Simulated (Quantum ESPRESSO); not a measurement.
# MgCdS2 (invented, alpha-NaFeO2 type): band edges, effective masses and transport, part 3 of 6

How do electrons and holes move in MgCdS2 (invented, alpha-NaFeO2 type)? Find the band edges, their curvature and the transport coefficients against doping.

Quantum ESPRESSO 7.5; DFT PBEsol, scalar-relativistic, plane waves, GBRV ultrasoft pseudopotentials.

So far, gap on the ground-state mesh (eV): step 2 (a first look on a coarse mesh) 1.30; step 3 (relaxation) 1.46. The relaxed cell has a = 3.752, c = 18.342 Å (conventional setting).

## 4. Ground state

The self-consistent density of the unstrained cell, on which its band runs build.

Contents of scf.in:

```
 &control
    calculation='scf',
    prefix='x',
    outdir='./tmp',
    pseudo_dir='./pseudo',
    tprnfor=.true.,
    tstress=.true.,
 /
 &system
    ibrav=0,
    nat=4,
    ntyp=3,
    ecutwfc=45.0,
    ecutrho=270.0,
    occupations='fixed',
    nbnd=19,
 /
 &electrons
    conv_thr=1.0d-12,
    mixing_beta=0.7,
    electron_maxstep=100,
 /
ATOMIC_SPECIES
 Mg     24.3050  Mg.upf
 Cd    112.4140  Cd.upf
 S      32.0600  S.upf
CELL_PARAMETERS angstrom
     1.876186251    1.083216637    6.113877733
    -1.876186251    1.083216637    6.113877733
     0.000000000   -2.166433274    6.113877733
ATOMIC_POSITIONS crystal
 Mg     0.000000000   0.000000000   0.000000000
 Cd     0.500000000   0.500000000   0.500000000
 S      0.253775025   0.253775025   0.253775025
 S      0.746224975   0.746224975   0.746224975
K_POINTS automatic
 9 9 9 0 0 0
```

On the command line:

```bash
$ OMP_NUM_THREADS=1 mpirun -n 4 pw.x -nk 4 -in scf.in > scf.out
```

What it wrote:

```text
[banner, memory and clock lines left out]
Program PWSCF v.7.5

     Message from routine setup:
     using ibrav=0 with symmetry is DISCOURAGED, use correct ibrav instead

     G-vector sticks info

     bravais-lattice index     =            0
     lattice parameter (alat)  =      12.2575  a.u.
     unit-cell volume          =     503.1018 (a.u.)^3
     number of atoms/cell      =            4
     number of atomic types    =            3
     number of electrons       =        34.00
     number of Kohn-Sham states=           19
     kinetic-energy cutoff     =      45.0000  Ry
     charge density cutoff     =     270.0000  Ry
     scf convergence threshold =      1.0E-12
     mixing beta               =       0.7000
     number of iterations used =            8  plain     mixing
     Exchange-correlation= SLA  PW   PSX  PSC
                           (   1   4  10   8   0   0   0)

     celldm(1)=  12.257454  celldm(2)=   0.000000  celldm(3)=   0.000000
     celldm(4)=   0.000000  celldm(5)=   0.000000  celldm(6)=   0.000000

     crystal axes: (cart. coord. in units of alat)
               a(1) = (   0.289251   0.166999   0.942574 )
               a(2) = (  -0.289251   0.166999   0.942574 )
               a(3) = (   0.000000  -0.333998   0.942574 )

     reciprocal axes: (cart. coord. in units 2 pi/alat)
               b(1) = (  1.728604  0.998010  0.353642 )
               b(2) = ( -1.728604  0.998010  0.353642 )
               b(3) = (  0.000000 -1.996020  0.353642 )

     PseudoPot. # 1 for Mg read from file:
     ./pseudo/Mg.upf
     Pseudo is Ultrasoft, Zval = 10.0
     Using radial grid of  821 points,  7 beta functions with:
                l(1) =   0
                l(2) =   0
                l(3) =   0
                l(4) =   1
                l(5) =   1
                l(6) =   2
                l(7) =   2
     Q(r) pseudized with  8 coefficients,  rinner =    1.200   1.200   1.200
                                                       1.200   1.200

     PseudoPot. # 2 for Cd read from file:
     ./pseudo/Cd.upf
     Pseudo is Ultrasoft + core correction, Zval = 12.0
     Using radial grid of  889 points,  6 beta functions with:
                l(1) =   0
                l(2) =   0
                l(3) =   1
                l(4) =   1
                l(5) =   2
                l(6) =   2
     Q(r) pseudized with  6 coefficients,  rinner =    1.000   1.000   1.000
                                                       1.000   1.000

     PseudoPot. # 3 for S  read from file:
     ./pseudo/S.upf
     Pseudo is Ultrasoft + core correction, Zval =  6.0
     Using radial grid of  907 points,  6 beta functions with:
                l(1) =   0
                l(2) =   0
                l(3) =   1
                l(4) =   1
                l(5) =   2
                l(6) =   2
     Q(r) pseudized with  8 coefficients,  rinner =    1.300   1.300   1.300
                                                       1.300   1.300

     atomic species   valence    mass     pseudopotential
     Mg               10.00    24.30500     Mg( 1.00)
     Cd               12.00   112.41400     Cd( 1.00)
     S                 6.00    32.06000     S ( 1.00)

     12 Sym. Ops., with inversion, found

   Cartesian axes

     site n.     atom                  positions (alat units)
         1        Mg     tau(   1) = (   0.0000000   0.0000000   0.0000000  )
         2        Cd     tau(   2) = (   0.0000000   0.0000000   1.4138607  )
         3        S      tau(   3) = (   0.0000000  -0.0000000   0.7176050  )
         4        S      tau(   4) = (  -0.0000000  -0.0000000   2.1101163  )

     number of k points=    85
                       cart. coord. in units 2pi/alat
        k(    1) = (   0.0000000   0.0000000   0.0000000), wk =   0.0027435
        k(    2) = (   0.0000000  -0.2217800   0.0392935), wk =   0.0164609
        k(    3) = (   0.0000000  -0.4435599   0.0785870), wk =   0.0164609
        k(    4) = (   0.0000000  -0.6653399   0.1178805), wk =   0.0164609
        k(    5) = (   0.0000000  -0.8871199   0.1571741), wk =   0.0164609
        k(    6) = (  -0.1920671  -0.1108900   0.0785870), wk =   0.0164609
        k(    7) = (  -0.1920671  -0.3326700   0.1178805), wk =   0.0329218
        k(    8) = (  -0.1920671  -0.5544499   0.1571741), wk =   0.0329218
        k(    9) = (  -0.1920671  -0.7762299   0.1964676), wk =   0.0329218
        k(   10) = (  -0.1920671   0.9980099  -0.1178805), wk =   0.0329218
        k(   11) = (  -0.1920671   0.7762299  -0.0785870), wk =   0.0329218
        k(   12) = (  -0.1920671   0.5544499  -0.0392935), wk =   0.0329218
        k(   13) = (  -0.1920671   0.3326700  -0.0000000), wk =   0.0164609
        k(   14) = (  -0.3841342  -0.2217800   0.1571741), wk =   0.0164609
        k(   15) = (  -0.3841342  -0.4435599   0.1964676), wk =   0.0329218
        k(   16) = (  -0.3841342  -0.6653399   0.2357611), wk =   0.0329218
[...]
k(   78) = (   0.0000000   1.5524598   0.0785870), wk =   0.0164609
        k(   79) = (   0.0000000   1.3306798   0.1178805), wk =   0.0164609
        k(   80) = (  -0.1920671  -0.1108900   0.4322287), wk =   0.0164609
        k(   81) = (  -0.1920671   1.6633498   0.1178805), wk =   0.0329218
        k(   82) = (  -0.1920671   1.4415698   0.1571741), wk =   0.0329218
        k(   83) = (   1.3444696   0.7762299  -0.1964676), wk =   0.0164609
        k(   84) = (   0.0000000   0.0000000   0.4715222), wk =   0.0054870
        k(   85) = (   0.0000000   1.7742397   0.1571741), wk =   0.0164609

     Dense  grid:    37681 G-vectors     FFT dimensions: (  72,  72,  72)

     Smooth grid:    20449 G-vectors     FFT dimensions: (  54,  54,  54)

     Initial potential from superposition of free atoms

     starting charge      33.1997, renormalised to      34.0000

     negative rho (up, down):  2.156E-02 0.000E+00
     Starting wfcs are   22 randomized atomic wfcs

     per-process dynamical memory:    77.4 Mb

     Self-consistent Calculation

     iteration #  1     ecut=    45.00 Ry     beta= 0.70
     Davidson diagonalization with overlap
     ethr =  1.00E-02,  avg # of iterations =  3.1

     Threshold (ethr) on eigenvalues was too large:
     Diagonalizing with lowered threshold

     Davidson diagonalization with overlap
     ethr =  8.70E-04,  avg # of iterations =  1.1

     negative rho (up, down):  2.111E-02 0.000E+00

     total energy              =    -287.82125081 Ry
     estimated scf accuracy    <       0.28029549 Ry

     iteration #  2     ecut=    45.00 Ry     beta= 0.70
     Davidson diagonalization with overlap
[...]
k =-0.5762 1.2198-0.0393 (  2551 PWs)   bands (ev):

[...]
k =-0.5762 0.9980-0.0000 (  2568 PWs)   bands (ev):

[...]
k =-0.7683-0.4436 0.3143 (  2557 PWs)   bands (ev):

[...]
k =-0.7683 1.3307-0.0000 (  2550 PWs)   bands (ev):

[...]
k = 0.0000 0.0000 0.1179 (  2539 PWs)   bands (ev):

[...]
k = 0.0000-0.2218 0.1572 (  2576 PWs)   bands (ev):

[...]
k = 0.0000-0.4436 0.1965 (  2581 PWs)   bands (ev):

[...]
k = 0.0000-0.6653 0.2358 (  2569 PWs)   bands (ev):

[...]
k = 0.0000 1.1089-0.0786 (  2558 PWs)   bands (ev):

[...]
k = 0.0000 0.8871-0.0393 (  2553 PWs)   bands (ev):

[...]
k = 0.0000 0.6653-0.0000 (  2573 PWs)   bands (ev):

[...]
k = 0.0000 0.4436 0.0393 (  2573 PWs)   bands (ev):

[...]
k =-0.1921-0.1109 0.1965 (  2577 PWs)   bands (ev):

[...]
k =-0.1921-0.3327 0.2358 (  2575 PWs)   bands (ev):

[...]
k =-0.1921-0.5544 0.2751 (  2574 PWs)   bands (ev):

[...]
k =-0.1921 1.2198-0.0393 (  2563 PWs)   bands (ev):

[...]
k =-0.1921 0.9980-0.0000 (  2551 PWs)   bands (ev):

[...]
k =-0.1921 0.7762 0.0393 (  2556 PWs)   bands (ev):

[...]
k =-0.1921 0.5544 0.0786 (  2570 PWs)   bands (ev):

[...]
k =-0.3841-0.2218 0.2751 (  2576 PWs)   bands (ev):

[...]
k =-0.3841-0.4436 0.3143 (  2575 PWs)   bands (ev):

[...]
k =-0.3841 1.3307 0.0000 (  2557 PWs)   bands (ev):

[...]
k =-0.3841 1.1089 0.0393 (  2551 PWs)   bands (ev):

[...]
k =-0.3841 0.8871 0.0786 (  2558 PWs)   bands (ev):

[...]
k =-0.3841 0.6653 0.1179 (  2568 PWs)   bands (ev):

[...]
k =-0.5762-0.3327 0.3536 (  2566 PWs)   bands (ev):

[...]
k =-0.5762 1.4416 0.0393 (  2570 PWs)   bands (ev):

[...]
k =-0.5762 1.2198 0.0786 (  2553 PWs)   bands (ev):

[...]
k =-0.5762 0.9980 0.1179 (  2553 PWs)   bands (ev):

[...]
k =-0.5762 0.7762 0.1572 (  2549 PWs)   bands (ev):

[...]
k = 0.9603 0.5544-0.2751 (  2554 PWs)   bands (ev):

[...]
k = 0.9603 0.3327-0.2358 (  2562 PWs)   bands (ev):

[...]
k = 0.9603 0.1109-0.1965 (  2548 PWs)   bands (ev):

[...]
k = 0.7683 0.4436-0.1965 (  2559 PWs)   bands (ev):

[...]
k = 0.7683 0.2218-0.1572 (  2565 PWs)   bands (ev):

[...]
k = 0.5762 0.3327-0.1179 (  2562 PWs)   bands (ev):

[...]
k = 0.0000 0.0000 0.2358 (  2560 PWs)   bands (ev):

[...]
k = 0.0000-0.2218 0.2751 (  2582 PWs)   bands (ev):

[...]
k = 0.0000-0.4436 0.3143 (  2587 PWs)   bands (ev):

[...]
k = 0.0000 1.3307-0.0000 (  2562 PWs)   bands (ev):

[...]
k = 0.0000 1.1089 0.0393 (  2563 PWs)   bands (ev):

[...]
k = 0.0000 0.8871 0.0786 (  2564 PWs)   bands (ev):

[...]
k =-0.1921-0.1109 0.3143 (  2585 PWs)   bands (ev):

[...]
k =-0.1921-0.3327 0.3536 (  2583 PWs)   bands (ev):

[...]
k =-0.1921 1.4416 0.0393 (  2569 PWs)   bands (ev):

[...]
k =-0.1921 1.2198 0.0786 (  2555 PWs)   bands (ev):

[...]
k =-0.1921 0.9980 0.1179 (  2558 PWs)   bands (ev):

[...]
k =-0.3841-0.2218 0.3929 (  2576 PWs)   bands (ev):

[...]
k =-0.3841 1.5525 0.0786 (  2572 PWs)   bands (ev):

[...]
k =-0.3841 1.3307 0.1179 (  2560 PWs)   bands (ev):

[...]
k =-0.3841 1.1089 0.1572 (  2555 PWs)   bands (ev):

[...]
k = 1.1524 0.6653-0.2358 (  2563 PWs)   bands (ev):

[...]
k = 1.1524 0.4436-0.1965 (  2559 PWs)   bands (ev):

[...]
k = 0.9603 0.5544-0.1572 (  2555 PWs)   bands (ev):

[...]
k = 0.0000-0.0000 0.3536 (  2563 PWs)   bands (ev):

[...]
k = 0.0000-0.2218 0.3929 (  2583 PWs)   bands (ev):

[...]
k = 0.0000 1.5525 0.0786 (  2580 PWs)   bands (ev):

[...]
7.2217  11.1653  12.8280

          k = 0.0000 1.3307 0.1179 (  2564 PWs)   bands (ev):

[...]
7.0952   9.9413  12.3629

          k =-0.1921-0.1109 0.4322 (  2586 PWs)   bands (ev):

[...]
7.4188  11.6316  12.1771

          k =-0.1921 1.6633 0.1179 (  2579 PWs)   bands (ev):

[...]
7.1276  11.5631  12.9279

          k =-0.1921 1.4416 0.1572 (  2580 PWs)   bands (ev):

   -67.0855 -34.0481 -34.0429 -34.0413  -4.5039  -4.3108  -0.1609  -0.1149
     0.0381   0.0618   0.1640   3.2759   4.2976   5.6391   5.8372   6.1791
     6.8704  10.6257  12.5876

          k = 1.3445 0.7762-0.1965 (  2577 PWs)   bands (ev):

   -67.0855 -34.0482 -34.0422 -34.0410  -4.6418  -4.5115  -0.1907  -0.1220
    -0.0055   0.0618   0.1277   3.6134   4.5611   5.7306   6.1188   6.2842
     7.3256  11.0250  12.6798

          k = 0.0000 0.0000 0.4715 (  2577 PWs)   bands (ev):

   -67.0856 -34.0485 -34.0405 -34.0405  -4.9691  -4.7445  -0.1875  -0.1875
    -0.1182   0.1075   0.1075   3.9009   4.6084   6.6914   6.6914   7.4449
     7.4449  11.4520  11.6097

          k = 0.0000 1.7742 0.1572 (  2592 PWs)   bands (ev):

   -67.0856 -34.0484 -34.0410 -34.0407  -4.8324  -4.7319  -0.1966  -0.1636
    -0.0850   0.0942   0.1068   4.0220   4.4842   6.2947   6.5139   6.9468
     7.4154  11.7556  12.2624

     highest occupied, lowest unoccupied level (ev):     7.4449    8.9059

!    total energy              =    -287.91524043 Ry
     estimated scf accuracy    <          4.3E-13 Ry

     The total energy is the sum of the following terms:
     one-electron contribution =    -118.82675654 Ry
     hartree contribution      =      76.46583292 Ry
     xc contribution           =     -72.58490926 Ry
     ewald contribution        =    -172.96940756 Ry

     convergence has been achieved in  13 iterations

     negative rho (up, down):  2.171E-02 0.000E+00

     Forces acting on atoms (cartesian axes, Ry/au):

     atom    1 type  1   force =     0.00000000    0.00000000    0.00000000
     atom    2 type  2   force =     0.00000000    0.00000000    0.00000000
     atom    3 type  3   force =    -0.00000000    0.00000000    0.00000883
     atom    4 type  3   force =     0.00000000    0.00000000   -0.00000883

     Total force =     0.000012     Total SCF correction =     0.000002
     SCF correction compared to forces is large: reduce conv_thr to get better values

     Computing stress (Cartesian axis) and pressure

     negative rho (up, down):  2.171E-02 0.000E+00
          total   stress  (Ry/bohr**3)                   (kbar)     P=        0.23
   0.00000112  -0.00000000  -0.00000000            0.16       -0.00       -0.00
  -0.00000000   0.00000112  -0.00000000           -0.00        0.16       -0.00
  -0.00000000   0.00000000   0.00000252           -0.00        0.00        0.37

     XML data file, charge density, pseudopotentials, collected wavefunctions
```

It took 1.8 min on 4 MPI ranks of Arm Neoverse V1, shared host; peak memory 0.15 GiB; 7.1 min of CPU time.

At this level the gap is 1.46 eV on the k-mesh of the self-consistent run, which can miss the band edges.

[end of part 3 of 6]

[Launcher and loader lines and one remark on files are left out of these logs.]

[Logs are printed without paths, hosts, clocks, repeated set-up lines and the standing remarks that a program may print on its own settings, such as how far it seeks lower states.]

[Hosts, paths, dates, database ids (printed as entryN), source tags and the programs' standing remarks are cut or masked in the printed files.]
